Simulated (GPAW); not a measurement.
# O K-edge XANES of wurtzite (ZnO)₁₋ₓ(CdO)ₓ at x = 0.125

What does the O K edge look like in wurtzite (ZnO)₁₋ₓ(CdO)ₓ at x = 0.125?

Method: X-ray absorption from dipole matrix elements to empty bands, plane-wave PAW PBE, in GPAW 26.7.0.

Report form: the programs' logs are mostly left out.

### 1. Set-up

The cell holds 16 atoms: 7 Zn, 8 O and 1 Cd. Its edges and angles: a = 6.603 Å, b = 5.718 Å, c = 5.289 Å, α = 90.0°, β = 90.0°, γ = 90.0°. 16-atom wurtzite cell, 1 of 8 Zn sites taken by Cd at random, lattice constants typed for the ends and interpolated (Vegard).

Structure file:

```cif
data_structure
_symmetry_space_group_name_H-M 'P 1'
_symmetry_Int_Tables_number 1
_cell_length_a 6.6025
_cell_length_b 5.7179
_cell_length_c 5.2886
_cell_angle_alpha 90.000
_cell_angle_beta 90.000
_cell_angle_gamma 90.000
_cell_volume 199.66
loop_
_atom_site_label
_atom_site_type_symbol
_atom_site_fract_x
_atom_site_fract_y
_atom_site_fract_z
_atom_site_occupancy
Zn1 Zn 0.99698 0.99844 0.00311 1
O2 O 0.00189 0.33296 0.11979 1
Cd3 Cd 0.00107 0.33645 0.50138 1
O4 O 0.00199 0.99930 0.62080 1
Zn5 Zn 0.24874 0.49846 0.99702 1
O6 O 0.25080 0.83034 0.11973 1
Zn7 Zn 0.25330 0.82751 0.50000 1
O8 O 0.25123 0.50011 0.62493 1
Zn9 Zn 0.49708 0.00100 0.99927 1
O10 O 0.50127 0.33215 0.11763 1
Zn11 Zn 0.49962 0.33315 0.50061 1
O12 O 0.49704 0.00163 0.62234 1
Zn13 Zn 0.74741 0.49929 0.00143 1
O14 O 0.75270 0.83581 0.12015 1
Zn15 Zn 0.74537 0.83268 0.49766 1
O16 O 0.75124 0.49846 0.62078 1
```

### 2. Relaxation

Bond lengths around the absorber set the edge shape, so the atoms are relaxed before any spectrum.

relax.py

```python
import numpy as np
from ase import Atoms
from ase.parallel import parprint, paropen
from gpaw import GPAW, PW, FermiDirac, Mixer, MixerDif, setup_paths
from ase.optimize import BFGS

atoms = Atoms('ZnOCdOZnOZnOZnOZnOZnOZnO',
    cell=[[6.6025, 0, 0],
     [0, 5.717933, 0],
     [0, 0, 5.288625]],
    scaled_positions=[[0.996983, 0.998442, 0.003113],
     [0.001887, 0.332964, 0.119794],
     [0.001073, 0.336449, 0.501378],
     [0.001995, 0.999295, 0.620796],
     [0.248735, 0.498461, 0.997017],
     [0.250798, 0.830336, 0.119734],
     [0.253299, 0.827509, 0.5],
     [0.251226, 0.500112, 0.624931],
     [0.497076, 0.001002, 0.999268],
     [0.50127, 0.33215, 0.117626],
     [0.499617, 0.333153, 0.500612],
     [0.497042, 0.001627, 0.622342],
     [0.747411, 0.499294, 0.001432],
     [0.7527, 0.835812, 0.120146],
     [0.74537, 0.832677, 0.497664],
     [0.751237, 0.498462, 0.620781]],
    pbc=True)
atoms.calc = GPAW(legacy_gpaw=True, mode=PW(500, force_complex_dtype=True), xc='PBE', setups={},
    kpts={'size': (3, 3, 3), 'gamma': True}, occupations=FermiDirac(0.08),
    charge=0, mixer=Mixer(0.1, 5, 50), maxiter=150,
    convergence={'density': 0.0001, 'eigenstates': 1e-6}, txt='relax.txt')
steps = []
opt = BFGS(atoms, logfile='-')
opt.attach(lambda: steps.append([atoms.get_potential_energy(), float(np.linalg.norm(atoms.get_forces(), axis=1).max())]))
done = opt.run(fmax=0.05, steps=30)
out = dict(done=bool(done), steps=steps, frac=atoms.get_scaled_positions().tolist())
import json
with paropen('out.json', 'w') as f:
    json.dump(out, f)
```

Run with:

```console
$ OMP_NUM_THREADS=1 mpirun -n 4 gpaw python relax.py
```

The job ended after 4.4 min (4 MPI ranks of Arm Neoverse V2, shared host; peak memory 0.34 GiB; 18 min of CPU time).

In 10 steps the energy fell by 937 meV (energies extrapolated to zero smearing) and the largest force to 0.047 eV/Å. Atom 2 (O; the text counts from 1, the script from 0) is among those that moved most, by 0.20 Å.

### 3. Ground state of the crystal

A plain self-consistent run shows whether there is a gap, which decides the set-up of the core-hole run.

scf.py

```python
import numpy as np
from ase import Atoms
from ase.parallel import parprint, paropen
from gpaw import GPAW, PW, FermiDirac, Mixer, MixerDif, setup_paths
from gpaw.test import gen
setup_paths.insert(0, '.')
gen('O', name='nch1s', xcname='PBE', corehole=(1, 0, 0), write_xml=True)
from gpaw.mpi import world
world.barrier()

atoms = Atoms('ZnOCdOZnOZnOZnOZnOZnOZnO',
    cell=[[6.6025, 0, 0],
     [0, 5.717933, 0],
     [0, 0, 5.288625]],
    scaled_positions=[[0.9995323, 0.9902381, 0.0016374],
     [0.9997779, 0.3319571, 0.0825377],
     [0.0003577, 0.332271, 0.5036511],
     [0.9998252, 0.9677216, 0.6261782],
     [0.2560198, 0.5025973, 0.0021806],
     [0.2521883, 0.833691, 0.122833],
     [0.2564841, 0.8335775, 0.500113],
     [0.2709249, 0.5119391, 0.6286666],
     [0.4993566, 0.000033, 0.9993043],
     [0.5001666, 0.3292602, 0.1226606],
     [0.5006264, 0.331186, 0.4987803],
     [0.4994338, 0.0052234, 0.622709],
     [0.7437468, 0.5034749, 0.0020886],
     [0.7469088, 0.8343293, 0.1229838],
     [0.7427657, 0.8344991, 0.5001209],
     [0.7299393, 0.5125873, 0.6284399]],
    pbc=True)
atoms.calc = calc = GPAW(legacy_gpaw=True, mode=PW(500, force_complex_dtype=True), xc='PBE', setups={1: 'nch1s'},
    kpts={'size': (3, 4, 4), 'gamma': True}, occupations=FermiDirac(0.05),
    charge=0, mixer=Mixer(0.1, 5, 50), maxiter=150,
    convergence={'density': 0.0001, 'eigenstates': 1e-6}, txt='scf.txt')
energy = atoms.get_potential_energy() + calc.get_reference_energy()
ef = calc.get_fermi_level()
out = dict(energy=energy, fermi=ef, forces=atoms.get_forces().tolist())
parprint(f'all-electron energy {energy:.4f} eV, Fermi level {ef:.4f} eV')
ev = np.array([[calc.get_eigenvalues(k, s) for k in range(len(calc.get_ibz_k_points()))] for s in range(calc.get_number_of_spins())])
out['homo'], out['lumo'], out['counts'] = ev[ev < ef].max(), ev[ev > ef].min(), sorted(set((ev < ef).sum((0, 2)).tolist()))
out['filled'] = (ev[:, 0] < ef).sum(1).tolist()
import json
with paropen('out.json', 'w') as f:
    json.dump(out, f)
```

Run with:

```console
$ OMP_NUM_THREADS=1 mpirun -n 4 gpaw python scf.py
```

Elapsed: 66 s, on 4 MPI ranks; peak memory 0.36 GiB.

The mesh shows a gap of 0.52 eV. The excited electron is kept all the same, so that all members of the series, with or without a gap, are treated alike.

### 4. Reference energy of the cell

The photon energy needs a difference of total energies, so the cell and mesh of the coming hole run are first run without a hole.

scf.py, as its differences from that of step 3:

```diff
@@ -32,3 +32,3 @@
 atoms.calc = calc = GPAW(legacy_gpaw=True, mode=PW(500, force_complex_dtype=True), xc='PBE', setups={1: 'nch1s'},
-    kpts={'size': (3, 4, 4), 'gamma': True}, occupations=FermiDirac(0.05),
+    kpts={'size': (3, 3, 3), 'gamma': True}, occupations=FermiDirac(0.02),
     charge=0, mixer=Mixer(0.1, 5, 50), maxiter=150,
```

Run time: 40 s. Hardware: 4 MPI ranks; peak memory 0.32 GiB; 2.7 min of CPU time.

Reference energy: -510598.538 eV with the cores included.

### 5. Spectrum with XCH, O atom 2

The holes are 5.3 Å apart. In GPAW the data set carries the hole's charge, so charge=0 means a charged cell and charge=-1 a neutral one. The excited electron is kept in the cell, where it fills the lowest empty states and screens the hole. After the field has converged, empty bands are computed with the density fixed and the dipole matrix elements are summed.

The absorber has 3 Zn at 2.00 Å and 1 Cd at 2.23 Å (distorted tetrahedral).

xas.py

```python
import numpy as np
from ase import Atoms
from ase.parallel import parprint, paropen
from gpaw import GPAW, PW, FermiDirac, Mixer, MixerDif, setup_paths
from gpaw.test import gen
setup_paths.insert(0, '.')
gen('O', name='fch1s', xcname='PBE', corehole=(1, 0, 1), write_xml=True)
from gpaw.mpi import world
world.barrier()

atoms = Atoms('ZnOCdOZnOZnOZnOZnOZnOZnO',
    cell=[[6.6025, 0, 0],
     [0, 5.717933, 0],
     [0, 0, 5.288625]],
    scaled_positions=[[0.9995323, 0.9902381, 0.0016374],
     [0.9997779, 0.3319571, 0.0825377],
     [0.0003577, 0.332271, 0.5036511],
     [0.9998252, 0.9677216, 0.6261782],
     [0.2560198, 0.5025973, 0.0021806],
     [0.2521883, 0.833691, 0.122833],
     [0.2564841, 0.8335775, 0.500113],
     [0.2709249, 0.5119391, 0.6286666],
     [0.4993566, 0.000033, 0.9993043],
     [0.5001666, 0.3292602, 0.1226606],
     [0.5006264, 0.331186, 0.4987803],
     [0.4994338, 0.0052234, 0.622709],
     [0.7437468, 0.5034749, 0.0020886],
     [0.7469088, 0.8343293, 0.1229838],
     [0.7427657, 0.8344991, 0.5001209],
     [0.7299393, 0.5125873, 0.6284399]],
    pbc=True)
atoms.calc = calc = GPAW(legacy_gpaw=True, mode=PW(500, force_complex_dtype=True), xc='PBE', setups={1: 'fch1s'},
    kpts={'size': (3, 3, 3), 'gamma': True}, occupations=FermiDirac(0.04),
    charge=-1, mixer=Mixer(0.1, 5, 50), maxiter=150,
    convergence={'density': 0.0001, 'eigenstates': 1e-6}, txt='scf.txt')
energy = atoms.get_potential_energy() + calc.get_reference_energy()
ef = calc.get_fermi_level()
out = dict(energy=energy, fermi=ef, forces=atoms.get_forces().tolist())
parprint(f'all-electron energy {energy:.4f} eV, Fermi level {ef:.4f} eV')
ev = np.array([[calc.get_eigenvalues(k, s) for k in range(len(calc.get_ibz_k_points()))] for s in range(calc.get_number_of_spins())])
out['homo'], out['lumo'], out['counts'] = ev[ev < ef].max(), ev[ev > ef].min(), sorted(set((ev < ef).sum((0, 2)).tolist()))
out['filled'] = (ev[:, 0] < ef).sum(1).tolist()

from ase.units import Ha
from gpaw.xas import dipole_matrix_elements
nb = int(calc.get_number_of_electrons() / 2) + 104
top, nb = nb, nb + 8 + nb // 12
nscf = calc.fixed_density(kpts={'size': (4, 4, 4), 'gamma': True}, nbands=nb,
    convergence={'bands': top, 'eigenstates': 5e-3}, maxiter=60, txt='nscf.txt')
cell = atoms.cell.array
ops = [cell.T @ U.T @ np.linalg.inv(cell.T) for U in nscf.wfs.kd.symmetry.op_scc]
filled = [72]  # bands filled in the ground state, by spin
E = np.arange(-6, 30, 0.1)
fwhm = np.interp(E, [4, 25], [0.9, 3.5])
Y, X, zero, highest = 0, 0, 1e9, 1e9
for spin in range(nscf.get_number_of_spins()):
    wfs = nscf.wfs
    mine = wfs.bd.get_slice()  # this rank's bands
    A = dipole_matrix_elements(wfs.setups[1])
    eps = np.zeros((wfs.kd.nibzkpts, nb))
    d = np.zeros((3, A.shape[1], wfs.kd.nibzkpts, nb), complex)
    for kpt in wfs.kpt_u:
        if kpt.s == spin and 1 in kpt.P_ani:
            eps[kpt.k, mine] = kpt.eps_n * Ha
            d[:, :, kpt.k, mine] = (kpt.weight * wfs.nspins / 2) ** 0.5 * np.inner(A, kpt.P_ani[1])
    world.sum(eps)
    world.sum(d)
    T = np.einsum('amkn,bmkn->abkn', d, d.conj()).real
    T = sum(np.einsum('ai,ijkn,bj->abkn', R, T, R) for R in ops) / len(ops)
    empty = np.ones_like(eps, bool) & (np.arange(nb) >= filled[spin])
    zero, highest = min(zero, eps[empty].min()), min(highest, eps[:, top - 1].min())
    lines = [(eps, T, empty)] if spin == 0 else lines + [(eps, T, empty)]
for eps, T, empty in lines:
    f = np.einsum('aakn->akn', T).reshape(3, -1)
    x = eps.ravel() - zero
    w = np.interp(x, E, fwhm) / 2.35482
    g = np.exp(-0.5 * ((E[:, None] - x) / w) ** 2) / (w * (2 * np.pi) ** 0.5)
    Y = Y + (f * empty.ravel()) @ g.T
    X = X + (f * ~empty.ravel()) @ g.T
out.update(E=E.round(2).tolist(), xas=Y.tolist(), xes=X.tolist(), zero=zero, valid=highest - zero, nk=len(eps), nb=nb)
for i in range(0, len(E), 10):
    parprint(f'{E[i]:7.2f}', *(f'{v:10.3e}' for v in Y[:, i]))
import json
with paropen('out.json', 'w') as f:
    json.dump(out, f)
```

Run with:

```console
$ OMP_NUM_THREADS=1 mpirun -n 4 gpaw python xas.py
```

It took 3.5 min on 4 MPI ranks; peak memory 0.59 GiB; 14 min of CPU time.

The O K spectrum, O atom 2, excited-electron core hole (neutral cell) (energy from the bottom of the conduction band, which holds the excited electron; intensity scaled to a mean of 1 over the first 20 eV):

| E (eV) | isotropic | ε ∥ x | ε ∥ y | ε ∥ z |
| --- | --- | --- | --- | --- |
| -2.0 | 0.00 | 0.00 | 0.00 | 0.00 |
| -1.5 | 0.00 | 0.00 | 0.00 | 0.00 |
| -1.0 | 0.00 | 0.00 | 0.00 | 0.00 |
| -0.5 | 0.00 | 0.00 | 0.00 | 0.00 |
| 0.0 | 0.00 | 0.00 | 0.00 | 0.00 |
| 0.5 | 0.02 | 0.03 | 0.02 | 0.01 |
| 1.0 | 0.08 | 0.08 | 0.08 | 0.08 |
| 1.5 | 0.17 | 0.15 | 0.16 | 0.22 |
| 2.0 | 0.30 | 0.26 | 0.21 | 0.42 |
| 2.5 | 0.61 | 0.51 | 0.41 | 0.90 |
| 3.0 | 0.93 | 0.77 | 0.77 | 1.25 |
| 3.5 | 1.21 | 1.32 | 1.11 | 1.19 |
| 4.0 | 1.62 | 1.65 | 1.73 | 1.47 |
| 4.5 | 1.90 | 1.83 | 2.01 | 1.87 |
| 5.0 | 1.86 | 2.04 | 1.88 | 1.65 |
| 5.5 | 1.97 | 1.91 | 2.32 | 1.69 |
| 6.0 | 2.52 | 2.20 | 3.04 | 2.30 |
| 6.5 | 2.85 | 3.13 | 3.26 | 2.17 |
| 7.0 | 2.86 | 3.76 | 3.17 | 1.67 |
| 7.5 | 2.43 | 3.12 | 2.61 | 1.56 |
| 8.0 | 1.60 | 1.86 | 1.60 | 1.34 |
| 8.5 | 0.91 | 0.96 | 0.85 | 0.94 |
| 9.0 | 0.70 | 0.60 | 0.59 | 0.90 |
| 9.5 | 0.77 | 0.55 | 0.58 | 1.19 |
| 10.0 | 0.87 | 0.64 | 0.64 | 1.32 |
| 10.5 | 0.89 | 0.76 | 0.75 | 1.15 |
| 11.0 | 0.90 | 0.90 | 0.91 | 0.88 |
| 11.5 | 0.96 | 1.07 | 1.13 | 0.69 |
| 12.0 | 1.06 | 1.25 | 1.36 | 0.57 |
| 12.5 | 1.09 | 1.33 | 1.47 | 0.48 |
| 13.0 | 1.01 | 1.25 | 1.36 | 0.41 |
| 13.5 | 0.84 | 1.03 | 1.09 | 0.39 |
| 14.0 | 0.67 | 0.79 | 0.80 | 0.41 |
| 14.5 | 0.55 | 0.61 | 0.58 | 0.46 |
| 15.0 | 0.49 | 0.50 | 0.45 | 0.53 |
| 15.5 | 0.47 | 0.42 | 0.38 | 0.60 |
| 16.0 | 0.46 | 0.37 | 0.35 | 0.65 |
| 16.5 | 0.45 | 0.35 | 0.33 | 0.68 |
| 17.0 | 0.46 | 0.36 | 0.34 | 0.69 |
| 17.5 | 0.49 | 0.38 | 0.36 | 0.71 |
| 18.0 | 0.53 | 0.43 | 0.41 | 0.74 |
| 18.5 | 0.58 | 0.49 | 0.48 | 0.78 |
| 19.0 | 0.66 | 0.55 | 0.57 | 0.85 |
| 19.5 | 0.74 | 0.63 | 0.65 | 0.93 |
| 20.0 | 0.82 | 0.71 | 0.74 | 1.01 |
| 20.5 | 0.89 | 0.81 | 0.82 | 1.06 |
| 21.0 | 0.97 | 0.92 | 0.90 | 1.08 |
| 21.5 | 1.04 | 1.04 | 1.00 | 1.09 |
| 22.0 | 1.12 | 1.17 | 1.11 | 1.07 |
| 22.5 | 1.20 | 1.29 | 1.25 | 1.05 |
| 23.0 | 1.27 | 1.40 | 1.40 | 1.02 |
| 23.5 | 1.34 | 1.48 | 1.53 | 1.00 |
| 24.0 | 1.38 | 1.53 | 1.61 | 0.99 |
| 24.5 | 1.38 | 1.53 | 1.62 | 1.00 |
| 25.0 | 1.36 | 1.48 | 1.56 | 1.03 |
| 25.5 | 1.30 | 1.39 | 1.44 | 1.07 |
| 26.0 | 1.22 | 1.27 | 1.29 | 1.11 |
| 26.5 | 1.14 | 1.15 | 1.13 | 1.15 |
| 27.0 | 1.06 | 1.03 | 1.00 | 1.16 |
| 27.5 | 1.00 | 0.94 | 0.89 | 1.16 |
| 28.0 | 0.94 | 0.87 | 0.82 | 1.14 |
| 28.5 | 0.90 | 0.83 | 0.77 | 1.10 |
| 29.0 | 0.87 | 0.80 | 0.75 | 1.05 |
| 29.5 | 0.84 | 0.78 | 0.73 | 1.00 |

Main maxima below 24 eV (height): 4.6 eV (1.92), 6.8 eV (2.90) and 12.4 eV (1.09). A K edge sees empty p states on the absorber.

The total-energy difference is 538.64 eV. One term is added: -8.91 eV, since the hole is spin-paired here and a spin-polarised one costs that much less in the free atom (computed apart). The photon energy is then 529.73 eV. The functional leaves an error of a few eV in such absolute values.

### 6. Reference energy of the cell

The absorbing element, whose data set is made anew, changes for the next run, so it gets a reference energy of its own.

scf.py, as its differences from that of step 4:

```diff
@@ -6,3 +6,3 @@
 setup_paths.insert(0, '.')
-gen('O', name='nch1s', xcname='PBE', corehole=(1, 0, 0), write_xml=True)
+gen('Zn', name='nch1s', xcname='PBE', corehole=(1, 0, 0), write_xml=True)
 from gpaw.mpi import world
@@ -31,3 +31,3 @@
     pbc=True)
-atoms.calc = calc = GPAW(legacy_gpaw=True, mode=PW(500, force_complex_dtype=True), xc='PBE', setups={1: 'nch1s'},
+atoms.calc = calc = GPAW(legacy_gpaw=True, mode=PW(500, force_complex_dtype=True), xc='PBE', setups={0: 'nch1s'},
     kpts={'size': (3, 3, 3), 'gamma': True}, occupations=FermiDirac(0.02),
```

Run with:

```console
$ OMP_NUM_THREADS=1 mpirun -n 4 gpaw python scf.py
```

The job ended after 41 s (4 MPI ranks; peak memory 0.33 GiB).

Reference energy: -510598.538 eV with the cores included.

### 7. Spectrum with XCH, Zn atom 1

The holes are 5.3 Å apart. The excited electron is kept in the cell, where it fills the lowest empty states and screens the hole. After the field has converged, empty bands are computed with the density fixed and the dipole matrix elements are summed.

The absorber has 2 O at 1.99 Å and 2 O at 2.00 Å (tetrahedral).

xas.py, as its differences from that of step 5:

```diff
@@ -6,3 +6,3 @@
 setup_paths.insert(0, '.')
-gen('O', name='fch1s', xcname='PBE', corehole=(1, 0, 1), write_xml=True)
+gen('Zn', name='fch1s', xcname='PBE', corehole=(1, 0, 1), write_xml=True)
 from gpaw.mpi import world
@@ -31,3 +31,3 @@
     pbc=True)
-atoms.calc = calc = GPAW(legacy_gpaw=True, mode=PW(500, force_complex_dtype=True), xc='PBE', setups={1: 'fch1s'},
+atoms.calc = calc = GPAW(legacy_gpaw=True, mode=PW(500, force_complex_dtype=True), xc='PBE', setups={0: 'fch1s'},
     kpts={'size': (3, 3, 3), 'gamma': True}, occupations=FermiDirac(0.04),
@@ -53,3 +53,3 @@
 E = np.arange(-6, 30, 0.1)
-fwhm = np.interp(E, [4, 25], [0.9, 3.5])
+fwhm = np.interp(E, [4, 25], [1.67, 3.5])
 Y, X, zero, highest = 0, 0, 1e9, 1e9
@@ -58,3 +58,3 @@
     mine = wfs.bd.get_slice()  # this rank's bands
-    A = dipole_matrix_elements(wfs.setups[1])
+    A = dipole_matrix_elements(wfs.setups[0])
     eps = np.zeros((wfs.kd.nibzkpts, nb))
@@ -62,5 +62,5 @@
     for kpt in wfs.kpt_u:
-        if kpt.s == spin and 1 in kpt.P_ani:
+        if kpt.s == spin and 0 in kpt.P_ani:
             eps[kpt.k, mine] = kpt.eps_n * Ha
-            d[:, :, kpt.k, mine] = (kpt.weight * wfs.nspins / 2) ** 0.5 * np.inner(A, kpt.P_ani[1])
+            d[:, :, kpt.k, mine] = (kpt.weight * wfs.nspins / 2) ** 0.5 * np.inner(A, kpt.P_ani[0])
     world.sum(eps)
```

Run with:

```console
$ OMP_NUM_THREADS=1 mpirun -n 4 gpaw python xas.py
```

It took 3.3 min on 4 MPI ranks; peak memory 0.6 GiB; 13 min of CPU time.

The Zn K spectrum, Zn atom 1, excited-electron core hole (neutral cell) (energy from the bottom of the conduction band, which holds the excited electron; intensity scaled to a mean of 1 over the first 20 eV):

| E (eV) | isotropic | ε ∥ x | ε ∥ y | ε ∥ z |
| --- | --- | --- | --- | --- |
| -2.0 | 0.00 | 0.00 | 0.00 | 0.00 |
| -1.0 | 0.00 | 0.00 | 0.00 | 0.00 |
| 0.0 | 0.00 | 0.00 | 0.00 | 0.00 |
| 1.0 | 0.01 | 0.01 | 0.01 | 0.01 |
| 2.0 | 0.04 | 0.03 | 0.04 | 0.06 |
| 3.0 | 0.15 | 0.13 | 0.15 | 0.18 |
| 4.0 | 0.42 | 0.41 | 0.41 | 0.44 |
| 5.0 | 0.75 | 0.73 | 0.72 | 0.80 |
| 6.0 | 1.05 | 0.96 | 1.05 | 1.13 |
| 7.0 | 1.33 | 1.21 | 1.23 | 1.57 |
| 8.0 | 1.35 | 1.17 | 1.21 | 1.67 |
| 9.0 | 1.52 | 1.35 | 1.34 | 1.86 |
| 10.0 | 1.98 | 2.18 | 2.05 | 1.70 |
| 11.0 | 2.23 | 2.79 | 2.67 | 1.24 |
| 12.0 | 1.98 | 2.36 | 2.41 | 1.16 |
| 13.0 | 1.48 | 1.50 | 1.57 | 1.37 |
| 14.0 | 1.14 | 0.94 | 0.92 | 1.57 |
| 15.0 | 0.90 | 0.66 | 0.65 | 1.39 |
| 16.0 | 0.71 | 0.56 | 0.58 | 0.99 |
| 17.0 | 0.65 | 0.60 | 0.60 | 0.75 |
| 18.0 | 0.73 | 0.74 | 0.71 | 0.75 |
| 19.0 | 0.93 | 0.95 | 0.89 | 0.95 |
| 20.0 | 1.15 | 1.16 | 1.08 | 1.21 |
| 21.0 | 1.26 | 1.29 | 1.20 | 1.28 |
| 22.0 | 1.21 | 1.26 | 1.23 | 1.14 |
| 23.0 | 1.10 | 1.16 | 1.19 | 0.95 |
| 24.0 | 1.00 | 1.05 | 1.12 | 0.84 |
| 25.0 | 0.92 | 0.95 | 1.01 | 0.81 |
| 26.0 | 0.84 | 0.83 | 0.88 | 0.83 |
| 27.0 | 0.80 | 0.73 | 0.79 | 0.87 |
| 28.0 | 0.79 | 0.69 | 0.77 | 0.90 |
| 29.0 | 0.78 | 0.71 | 0.79 | 0.85 |

Main maxima below 29 eV (height): 11.0 eV (2.23) and 21.2 eV (1.26). 

The total-energy difference is 9691.23 eV. One term is added: -30.96 eV, since the hole is spin-paired here and a spin-polarised one costs that much less in the free atom (computed apart). The photon energy is then 9660.27 eV. The tabulated edge of the element is 9659 eV. The functional leaves an error of a few eV in such absolute values.

### 8. Summary of results

```
absorber and edge                               : O K, atom 2 of the ground-state input (counted from 1)
surroundings                                    : 3 Zn at 2.00 Å and 1 Cd at 2.23 Å (distorted tetrahedral)
highest intensity below 16 eV                   : 6.8 eV above the zero, height 2.90
photon energy of the zero, with the added terms : 529.7 eV (raw 538.6 eV; uncertain by a few eV)
```

**Reading.** The O K edge of atom 2, with 3 Zn at 2.00 Å and 1 Cd at 2.23 Å (distorted tetrahedral), has its highest intensity of the first 16 eV at 6.8 eV above the zero, near 537 eV in photon energy (uncertain by a few eV), 2.9 times the mean level of the first 20 eV (Gaussian full width 0.9 eV up to 4 eV, rising linearly to 3.5 eV at 25 eV). At the O K edge of atom 2 polarisation matters most near 7.1 eV, where the curves differ by 2.1 on this scale. The holes are only 5.3 Å apart, so the shape is probably not converged with cell size; no larger cell was run here. The mesh is coarse (0.30 Å⁻¹ between points), so small maxima may be mesh ripples. Lifetime broadening is put in by hand, and intensities beyond about 20 eV depend on it and on the partial waves.

[Logs are printed without paths, hosts, clocks, repeated set-up lines and the standing remarks that a program may print on its own settings, such as how far it seeks lower states.]

[Hosts, paths, dates, database ids (printed as entryN), source tags and the programs' standing remarks are cut or masked in the printed files.]

[Lists of maxima count a maximum above −3 eV only where it reaches 4 % of the highest in the window and stands out from its surroundings by 2 % of it (1.5 % where it reaches 55 %); shoulders and weaker maxima are passed over, and of the rest the first, up to two pre-edge ones and the few strongest are named.]
